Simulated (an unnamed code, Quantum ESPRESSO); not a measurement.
**GaN (001), wurtzite: biaxial strain and the free axis**

A thin film takes the in-plane lattice of its substrate and is free along the normal. How do the free axis and the stress follow the misfit? The strained cell has c along the film normal; unstrained it is a = 3.1549 Å, b = 3.1549 Å, c = 5.1433 Å, α = 90.00°, β = 90.00°, γ = 120.00°, with 4 atoms.

Calculated with Quantum ESPRESSO 7.5, LDA, GBRV 1.5 ultrasoft potentials, cutoff 680 eV, Fermi–Dirac smearing 0.02 eV, k-mesh 10×10×6, no spin polarisation, no spin-orbit coupling.

Relaxed positions at −3 %:

```
atom       x       y       z
  Ga  0.3333  0.6667  0.9960
  Ga  0.6667  0.3333  0.4960
   N  0.6667  0.3333  0.1280
   N  0.3333  0.6667  0.6280
```

| ε∥ (%) | a (Å) | c (Å) | ε⊥ (%) | σ (GPa, tension positive) |
| --- | --- | --- | --- | --- |
| −3 | 3.0602 | 5.2211 | 1.513 | −15.12 |
| −2 | 3.0918 | 5.1948 | 1.001 | −9.74 |
| −1 | 3.1233 | 5.1688 | 0.495 | −4.69 |
| 1 | 3.1864 | 5.1180 | −0.493 | 4.40 |
| 3 | 3.2495 | 5.0676 | −1.473 | 12.18 |

**Question.** A film of this kind shows the reflection with d = c/2 at 2θ = 35.218° (Cu Kα1, λ = 1.5406 Å). What are its in-plane strain and stress?

Least squares with y = y0 + y1 ε + y2 ε² (ε in %) gives ε⊥ = −0.002 + (−0.4972) ε + (0.0024) ε² and σ = 0.02 + (4.549) ε + (−0.166) ε² GPa. The linear terms put the ratio of free to applied strain at −0.497 and the biaxial modulus at 455 GPa.

Bragg's law gives c = 2λ/(2 sin θ) = 5.0926 Å, so ε⊥ = −0.987 %. Solving the quadratic for the root near zero gives ε∥ = 2.00 % and σ = 8.46 GPa. The run was made at +2 % and its stress is 8.46 GPa.

With c as the unique axis, zero normal stress gives ε⊥/ε∥ = −2C13/C33 for relaxed atoms, so 2C13/C33 is about 0.50.

The negative ε² term means that the crystal stiffens in compression and softens in tension.

The same fit over all rows at other levels or in other programs gives the strain ratio = −0.490 with PBEsol (Quantum ESPRESSO, GBRV), −0.490 with PBEsol (Quantum ESPRESSO, PseudoDojo) and −0.485 with PBEsol (unnamed code).

Wall times in the study that this comes from, which may hold more runs than are used here (GaN, 4 atoms), on shared hosts:

| program | run | level | k-mesh | cutoff | hardware | runs | wall time |
| --- | --- | --- | --- | --- | --- | --- | --- |
| unnamed code | cell relaxation | PBEsol | 10×10×6 | 600 eV | 8 threads of Arm Neoverse V1 | 1 | 6.5 s |
| unnamed code | cell relaxation and bands | PBEsol | 10×10×6 | 600 eV | 8 threads of Arm Neoverse V1 | 7 | 6.4 to 10 s each |

[Logs are printed without paths, hosts, clocks, repeated set-up lines and the standing remarks that a program may print on its own settings, such as how far it seeks lower states.]
